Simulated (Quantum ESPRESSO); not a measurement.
# GaAs: band edges, effective masses and transport, part 3 of 6

Wanted: the gap, valleys, effective masses and constant-relaxation-time transport of GaAs.

Quantum ESPRESSO 7.5; DFT PBEsol, scalar-relativistic, plane waves, GBRV ultrasoft pseudopotentials.

So far, gap on the ground-state mesh (eV): step 2 (a first look on a coarse mesh) 0.450; step 3 (relaxation) 0.442. The relaxed cell has a = 5.656 Å (conventional setting).

## 4. Ground state

The self-consistent density of the unstrained cell, on which its band runs build.

Input file scf.in:

```
&control
   calculation = 'scf'
   prefix = 'x'
   outdir = './tmp'
   pseudo_dir = './pseudo'
   tprnfor = .true.
   tstress = .true.
/
&system
   ibrav = 0
   nat = 2
   ntyp = 2
   ecutwfc = 45.0
   ecutrho = 270.0
   occupations = 'fixed'
   nbnd = 14
/
&electrons
   conv_thr = 1.0d-12
   mixing_beta = 0.7
   electron_maxstep = 100
/
ATOMIC_SPECIES
 Ga     69.7230  Ga.upf
 As     74.9216  As.upf
CELL_PARAMETERS angstrom
     0.000000000    2.827987136    2.827987136
     2.827987136    0.000000000    2.827987136
     2.827987136    2.827987136    0.000000000
ATOMIC_POSITIONS crystal
 Ga     0.000000000   0.000000000   0.000000000
 As     0.250000000   0.250000000   0.250000000
K_POINTS automatic
 10 10 10 0 0 0
```

Started as:

```sh
$ OMP_NUM_THREADS=1 mpirun -n 8 pw.x -nk 8 -in scf.in > scf.out
```

Output:

```text
[banner, memory and clock lines left out]
Program PWSCF v.7.5

     Message from routine setup:
     using ibrav=0 with symmetry is DISCOURAGED, use correct ibrav instead

     G-vector sticks info

     bravais-lattice index     =            0
     lattice parameter (alat)  =       7.5577  a.u.
     unit-cell volume          =     305.2523 (a.u.)^3
     number of atoms/cell      =            2
     number of atomic types    =            2
     number of electrons       =        24.00
     number of Kohn-Sham states=           14
     kinetic-energy cutoff     =      45.0000  Ry
     charge density cutoff     =     270.0000  Ry
     scf convergence threshold =      1.0E-12
     mixing beta               =       0.7000
     number of iterations used =            8  plain     mixing
     Exchange-correlation= SLA  PW   PSX  PSC
                           (   1   4  10   8   0   0   0)

     celldm(1)=   7.557729  celldm(2)=   0.000000  celldm(3)=   0.000000
     celldm(4)=   0.000000  celldm(5)=   0.000000  celldm(6)=   0.000000

     crystal axes: (cart. coord. in units of alat)
               a(1) = (   0.000000   0.707107   0.707107 )
               a(2) = (   0.707107   0.000000   0.707107 )
               a(3) = (   0.707107   0.707107   0.000000 )

     reciprocal axes: (cart. coord. in units 2 pi/alat)
               b(1) = ( -0.707107  0.707107  0.707107 )
               b(2) = (  0.707107 -0.707107  0.707107 )
               b(3) = (  0.707107  0.707107 -0.707107 )

     PseudoPot. # 1 for Ga read from file:
     ./pseudo/Ga.upf
     Pseudo is Ultrasoft + core correction, Zval = 19.0
     Using radial grid of  871 points,  6 beta functions with:
                l(1) =   0
                l(2) =   0
                l(3) =   1
                l(4) =   1
                l(5) =   2
                l(6) =   2
     Q(r) pseudized with  8 coefficients,  rinner =    1.250   1.250   1.250
                                                       1.250   1.250

     PseudoPot. # 2 for As read from file:
     ./pseudo/As.upf
     Pseudo is Ultrasoft + core correction, Zval =  5.0
     Using radial grid of  875 points,  6 beta functions with:
                l(1) =   0
                l(2) =   0
                l(3) =   1
                l(4) =   1
                l(5) =   2
                l(6) =   2
     Q(r) pseudized with  8 coefficients,  rinner =    1.300   1.300   1.300
                                                       1.300   1.300

     atomic species   valence    mass     pseudopotential
     Ga               19.00    69.72300     Ga( 1.00)
     As                5.00    74.92160     As( 1.00)

     24 Sym. Ops. (no inversion) found

   Cartesian axes

     site n.     atom                  positions (alat units)
         1        Ga     tau(   1) = (   0.0000000   0.0000000   0.0000000  )
         2        As     tau(   2) = (   0.3535534   0.3535534   0.3535534  )

     number of k points=    47
                       cart. coord. in units 2pi/alat
        k(    1) = (   0.0000000   0.0000000   0.0000000), wk =   0.0020000
        k(    2) = (   0.0707107   0.0707107  -0.0707107), wk =   0.0160000
        k(    3) = (   0.1414214   0.1414214  -0.1414214), wk =   0.0160000
        k(    4) = (   0.2121320   0.2121320  -0.2121320), wk =   0.0160000
        k(    5) = (   0.2828427   0.2828427  -0.2828427), wk =   0.0160000
        k(    6) = (  -0.3535534  -0.3535534   0.3535534), wk =   0.0080000
        k(    7) = (   0.1414214  -0.0000000   0.0000000), wk =   0.0120000
        k(    8) = (   0.2121320   0.0707107  -0.0707107), wk =   0.0480000
        k(    9) = (   0.2828427   0.1414214  -0.1414214), wk =   0.0480000
        k(   10) = (   0.3535534   0.2121320  -0.2121320), wk =   0.0480000
        k(   11) = (  -0.2828427  -0.4242641   0.4242641), wk =   0.0480000
        k(   12) = (  -0.2121320  -0.3535534   0.3535534), wk =   0.0480000
        k(   13) = (  -0.1414214  -0.2828427   0.2828427), wk =   0.0480000
        k(   14) = (  -0.0707107  -0.2121320   0.2121320), wk =   0.0480000
        k(   15) = (   0.0000000  -0.1414214   0.1414214), wk =   0.0240000
        k(   16) = (   0.2828427  -0.0000000   0.0000000), wk =   0.0120000
[...]
k(   40) = (   0.0000000  -0.2828427   0.4242641), wk =   0.0480000
        k(   41) = (  -0.1414214  -0.5656854   0.7071068), wk =   0.0480000
        k(   42) = (  -0.0707107  -0.4949747   0.6363961), wk =   0.0960000
        k(   43) = (  -0.0000000  -0.4242641   0.5656854), wk =   0.0480000
        k(   44) = (  -0.7071068   0.1414214   0.0000000), wk =   0.0240000
        k(   45) = (  -0.1414214  -0.4242641   0.7071068), wk =   0.0480000
        k(   46) = (  -0.0707107  -0.3535534   0.6363961), wk =   0.0480000
        k(   47) = (  -0.7071068   0.2828427   0.0000000), wk =   0.0240000

     Dense  grid:    22995 G-vectors     FFT dimensions: (  40,  40,  40)

     Smooth grid:    12387 G-vectors     FFT dimensions: (  36,  36,  36)

     Initial potential from superposition of free atoms

     starting charge      22.9998, renormalised to      24.0000
     Starting wfcs are   16 randomized atomic wfcs

     per-process dynamical memory:    28.2 Mb

     Self-consistent Calculation

     iteration #  1     ecut=    45.00 Ry     beta= 0.70
     Davidson diagonalization with overlap
     ethr =  1.00E-02,  avg # of iterations =  3.2

     total energy              =    -450.65587994 Ry
     estimated scf accuracy    <       6.66706476 Ry

     iteration #  2     ecut=    45.00 Ry     beta= 0.70
     Davidson diagonalization with overlap
     ethr =  1.00E-02,  avg # of iterations =  3.0

     total energy              =    -454.29507349 Ry
     estimated scf accuracy    <       6.54920001 Ry

     iteration #  3     ecut=    45.00 Ry     beta= 0.70
     Davidson diagonalization with overlap
     ethr =  1.00E-02,  avg # of iterations =  2.2

     total energy              =    -455.02940379 Ry
     estimated scf accuracy    <       0.41722718 Ry

     iteration #  4     ecut=    45.00 Ry     beta= 0.70
     Davidson diagonalization with overlap
     ethr =  1.74E-03,  avg # of iterations =  2.1

     total energy              =    -455.00016649 Ry
     estimated scf accuracy    <       0.10736658 Ry

     iteration #  5     ecut=    45.00 Ry     beta= 0.70
     Davidson diagonalization with overlap
     ethr =  4.47E-04,  avg # of iterations =  2.0

     total energy              =    -455.02038340 Ry
     estimated scf accuracy    <       0.00173345 Ry

     iteration #  6     ecut=    45.00 Ry     beta= 0.70
     Davidson diagonalization with overlap
[...]
iteration # 16     ecut=    45.00 Ry     beta= 0.70
     Davidson diagonalization with overlap
     ethr =  1.31E-13,  avg # of iterations =  2.4

     End of self-consistent calculation

          k = 0.0000 0.0000 0.0000 (  1471 PWs)   bands (ev):

   -86.9822 -86.9822 -86.9822  -7.5956  -7.5956  -7.5956  -7.5151  -7.5151
    -5.6088   7.1401   7.1401   7.1401   7.5820  10.8404

          k = 0.0707 0.0707-0.0707 (  1528 PWs)   bands (ev):

   -86.9832 -86.9828 -86.9828  -7.6050  -7.5933  -7.5933  -7.5153  -7.5153
    -5.4905   5.6020   6.9801   6.9801   8.5660  11.0778

          k = 0.1414 0.1414-0.1414 (  1540 PWs)   bands (ev):

   -86.9833 -86.9830 -86.9830  -7.6275  -7.5875  -7.5875  -7.5152  -7.5152
    -5.1509   3.8152   6.6360   6.6360   8.6620  11.5393

          k = 0.2121 0.2121-0.2121 (  1552 PWs)   bands (ev):

   -86.9837 -86.9830 -86.9830  -7.6526  -7.5812  -7.5812  -7.5140  -7.5140
    -4.6425   2.1985   6.3009   6.3009   8.3749  11.7869

          k = 0.2828 0.2828-0.2828 (  1549 PWs)   bands (ev):

   -86.9836 -86.9831 -86.9831  -7.6711  -7.5772  -7.5772  -7.5120  -7.5120
    -4.0998   0.9669   6.0746   6.0746   8.1458  11.7701

          k =-0.3536-0.3536 0.3536 (  1538 PWs)   bands (ev):

   -86.9833 -86.9830 -86.9830  -7.6779  -7.5759  -7.5759  -7.5110  -7.5110
    -3.8329   0.4670   5.9959   5.9959   8.0646  11.7300

          k = 0.1414-0.0000 0.0000 (  1523 PWs)   bands (ev):

   -86.9831 -86.9827 -86.9827  -7.6103  -7.5911  -7.5911  -7.5170  -7.5138
    -5.4512   5.5566   6.6799   6.6799   9.1092  10.3434

          k = 0.2121 0.0707-0.0707 (  1541 PWs)   bands (ev):

   -86.9833 -86.9830 -86.9830  -7.6284  -7.5863  -7.5852  -7.5188  -7.5127
    -5.1851   4.2151   6.2794   6.3377   9.4931  10.4280

          k = 0.2828 0.1414-0.1414 (  1553 PWs)   bands (ev):

   -86.9835 -86.9832 -86.9831  -7.6507  -7.5810  -7.5786  -7.5191  -7.5114
    -4.7296   2.6613   5.8937   5.9536   9.2815  11.0735

          k = 0.3536 0.2121-0.2121 (  1559 PWs)   bands (ev):

   -86.9836 -86.9832 -86.9832  -7.6696  -7.5768  -7.5742  -7.5171  -7.5102
    -4.1819   1.3348   5.4812   5.7815   9.0304  11.3738

          k =-0.2828-0.4243 0.4243 (  1543 PWs)   bands (ev):

   -86.9833 -86.9831 -86.9831  -7.6791  -7.5747  -7.5727  -7.5141  -7.5105
    -3.7857   0.5725   5.2035   5.7882   8.8934  11.4505

          k =-0.2121-0.3536 0.3536 (  1551 PWs)   bands (ev):

   -86.9834 -86.9832 -86.9832  -7.6768  -7.5747  -7.5740  -7.5129  -7.5122
    -3.8787   0.7415   5.1051   5.9672   8.9055  11.6077

          k =-0.1414-0.2828 0.2828 (  1562 PWs)   bands (ev):

   -86.9837 -86.9834 -86.9831  -7.6630  -7.5781  -7.5768  -7.5160  -7.5123
    -4.3660   1.7386   5.2123   6.2853   9.0587  11.8636

          k =-0.0707-0.2121 0.2121 (  1557 PWs)   bands (ev):

   -86.9835 -86.9832 -86.9832  -7.6415  -7.5845  -7.5815  -7.5174  -7.5132
    -4.8999   3.1565   5.5517   6.6686   9.2728  11.5532

          k = 0.0000-0.1414 0.1414 (  1538 PWs)   bands (ev):

   -86.9833 -86.9830 -86.9830  -7.6192  -7.5906  -7.5877  -7.5168  -7.5141
    -5.2983   4.6166   6.1874   6.9688   9.1633  10.9824

          k = 0.2828-0.0000 0.0000 (  1535 PWs)   bands (ev):

   -86.9832 -86.9829 -86.9829  -7.6434  -7.5789  -7.5789  -7.5230  -7.5105
    -4.9978   3.8444   5.8367   5.8367   9.3879  10.3754

          k = 0.3536 0.0707-0.0707 (  1551 PWs)   bands (ev):

[...]
k = 0.4243 0.1414-0.1414 (  1567 PWs)   bands (ev):

[...]
k =-0.2121-0.4950 0.4950 (  1559 PWs)   bands (ev):

[...]
k =-0.1414-0.4243 0.4243 (  1555 PWs)   bands (ev):

[...]
k =-0.0707-0.3536 0.3536 (  1556 PWs)   bands (ev):

[...]
k = 0.0000-0.2828 0.2828 (  1554 PWs)   bands (ev):

[...]
k = 0.4243 0.0000-0.0000 (  1572 PWs)   bands (ev):

[...]
k = 0.4950 0.0707-0.0707 (  1565 PWs)   bands (ev):

[...]
k =-0.1414-0.5657 0.5657 (  1560 PWs)   bands (ev):

[...]
k =-0.0707-0.4950 0.4950 (  1563 PWs)   bands (ev):

[...]
k =-0.0000-0.4243 0.4243 (  1554 PWs)   bands (ev):

[...]
k = 0.5657-0.0000 0.0000 (  1584 PWs)   bands (ev):

[...]
k =-0.0707-0.6364 0.6364 (  1567 PWs)   bands (ev):

[...]
k = 0.0000-0.5657 0.5657 (  1558 PWs)   bands (ev):

[...]
k =-0.7071 0.0000 0.0000 (  1588 PWs)   bands (ev):

[...]
k = 0.2828 0.1414 0.0000 (  1549 PWs)   bands (ev):

[...]
k = 0.3536 0.2121-0.0707 (  1555 PWs)   bands (ev):

[...]
k =-0.2828-0.4243 0.5657 (  1561 PWs)   bands (ev):

[...]
k =-0.2121-0.3536 0.4950 (  1548 PWs)   bands (ev):

[...]
k = 0.4243 0.1414-0.0000 (  1561 PWs)   bands (ev):

[...]
k =-0.2121-0.4950 0.6364 (  1562 PWs)   bands (ev):

[...]
k =-0.1414-0.4243 0.5657 (  1552 PWs)   bands (ev):

[...]
k =-0.0707-0.3536 0.4950 (  1554 PWs)   bands (ev):

[...]
k = 0.0000-0.2828 0.4243 (  1556 PWs)   bands (ev):

   -86.9834 -86.9834 -86.9832  -7.6781  -7.5715  -7.5656  -7.5216  -7.5112
[...]
k =-0.1414-0.5657 0.7071 (  1558 PWs)   bands (ev):

   -86.9835 -86.9834 -86.9832  -7.6980  -7.5562  -7.5524  -7.5341  -7.5048
[...]
k =-0.0707-0.4950 0.6364 (  1566 PWs)   bands (ev):

   -86.9836 -86.9835 -86.9833  -7.6991  -7.5592  -7.5511  -7.5307  -7.5070
[...]
k =-0.0000-0.4243 0.5657 (  1564 PWs)   bands (ev):

   -86.9836 -86.9835 -86.9832  -7.6945  -7.5644  -7.5536  -7.5256  -7.5106
    -3.1680   0.5689   3.2086   4.6711   9.8461  12.5162

          k =-0.7071 0.1414 0.0000 (  1564 PWs)   bands (ev):

   -86.9836 -86.9834 -86.9833  -7.7056  -7.5516  -7.5483  -7.5359  -7.5040
    -3.0710   0.3559   4.1105   4.1756   9.2335   9.4626

          k =-0.1414-0.4243 0.7071 (  1562 PWs)   bands (ev):

   -86.9836 -86.9835 -86.9832  -7.6927  -7.5654  -7.5541  -7.5263  -7.5096
    -3.3129   0.7447   3.5197   4.4596  10.9660  11.2782

          k =-0.0707-0.3536 0.6364 (  1566 PWs)   bands (ev):

   -86.9836 -86.9836 -86.9832  -7.6946  -7.5655  -7.5522  -7.5253  -7.5110
    -3.1329   0.5568   3.3757   4.2347  11.1217  11.7185

          k =-0.7071 0.2828 0.0000 (  1572 PWs)   bands (ev):

   -86.9837 -86.9836 -86.9833  -7.6981  -7.5623  -7.5501  -7.5280  -7.5093
    -3.0376   0.4643   3.6471   3.8179  10.9711  11.1322

     highest occupied, lowest unoccupied level (ev):     7.1401    7.5820

!    total energy              =    -455.02135324 Ry
     estimated scf accuracy    <          2.8E-13 Ry

     The total energy is the sum of the following terms:
     one-electron contribution =    -407.22903166 Ry
     hartree contribution      =     211.35051998 Ry
     xc contribution           =     -79.30741742 Ry
     ewald contribution        =    -179.83542415 Ry

     convergence has been achieved in  16 iterations

     Forces acting on atoms (cartesian axes, Ry/au):

     atom    1 type  1   force =    -0.00000000    0.00000000   -0.00000000
     atom    2 type  2   force =     0.00000000    0.00000000    0.00000000

     Total force =     0.000000     Total SCF correction =     0.000000

     Computing stress (Cartesian axis) and pressure

          total   stress  (Ry/bohr**3)                   (kbar)     P=        0.02
   0.00000016   0.00000000   0.00000000            0.02        0.00        0.00
   0.00000000   0.00000016  -0.00000000            0.00        0.02       -0.00
  -0.00000000  -0.00000000   0.00000016           -0.00       -0.00        0.02

     XML data file, charge density, pseudopotentials, collected wavefunctions
```

It took 3.6 s on 8 MPI ranks of AMD EPYC 9B45 (Zen 5), shared host; peak memory 0.08 GiB.

This step gave:

| Quantity | Value |
| --- | --- |
| pressure | 0.002 GPa |

At this level the gap is 0.44 eV on the k-mesh of the self-consistent run, which can miss the band edges.

(Part 3 of 6 ends here.)

[Launcher and loader lines and one remark on files are left out of these logs.]

[Logs are printed without paths, hosts, clocks, repeated set-up lines and the standing remarks that a program may print on its own settings, such as how far it seeks lower states.]

[Hosts, paths, dates, database ids (printed as entryN), source tags and the programs' standing remarks are cut or masked in the printed files.]
